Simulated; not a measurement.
# Settings and their price: Ge(100) slab, H on both faces (72 atoms)

The cell holds 72 atoms: 36 Ge and 36 H. Cell: a = 12.002 Å, b = 12.002 Å, c = 18.010 Å, α = 90.0°, β = 90.0°, γ = 90.0°. It derives from Ge (diamond-structure). Diamond-structure Ge (a = 5.658 Å), (100) slab of 4 atomic planes, 3 x 3 surface cells, H on the broken bonds of both faces, 12 Å of vacuum; displaced by a Gaussian of 0.02 Å. Regions: slab, 36 atoms (36 Ge); hydrogen, 36 atoms (36 H). Vacuum lies along c.

Geometry: as in the input.

Reference run: Kohn-Sham DFT, PBE, PAW (set soft_2), plane waves, cutoff 420 eV, Γ point, fixed occupations.

| Property | Result |
| --- | --- |
| r.m.s. force component | 0.3544 eV/Å |
| gap (highest filled to lowest empty level) | 1.691 eV |
| SCF cycles | 9 |
| time | 22 s on 4 threads of Intel Xeon Platinum 8488C (Sapphire Rapids), shared host |

Q: Estimate how much each variant changes the results, and its time and memory.
- functional HSE06
- functional r2SCAN (500 eV)
- functional LDA
- functional PBEsol

Differences are against the plane-wave reference (Kohn-Sham DFT, PBE, PAW (set soft_2), plane waves), whose r.m.s. force component is 0.354 eV/Å. Times are for 4 threads of Intel Xeon Platinum 8488C (Sapphire Rapids), shared host. The reference's time includes grids, which some other runs skip.

| run | Δ force, r.m.s. (meV/Å) | share of r.m.s. force (%) | Δ gap (eV) | cycles | time | host memory (GiB) |
| --- | --- | --- | --- | --- | --- | --- |
| reference | - | - | - | 9 | 22 s | 2.7 |
| functional HSE06 | 106 | 29.9 | 0.920 | 19 | 4.4 min | 6.3 |
| functional r2SCAN (500 eV) | 114 | 32.2 | 0.416 | 10 | 53 s | 6.3 |
| functional LDA | 96.8 | 27.3 | -0.156 | 9 | 18 s | 2.5 |
| functional PBEsol | 63.8 | 18.0 | -0.0272 | 9 | 17 s | 2.7 |

Among the changes of functional, dispersion, potentials or spin set against this reference, functional r2SCAN (500 eV) moves the forces most, by 114 meV/Å r.m.s. (32 %). The gap changes by +0.92 eV with HSE06. 

[Hosts, paths, dates, database ids (printed as entryN), source tags and the programs' standing remarks are cut or masked in the printed files.]
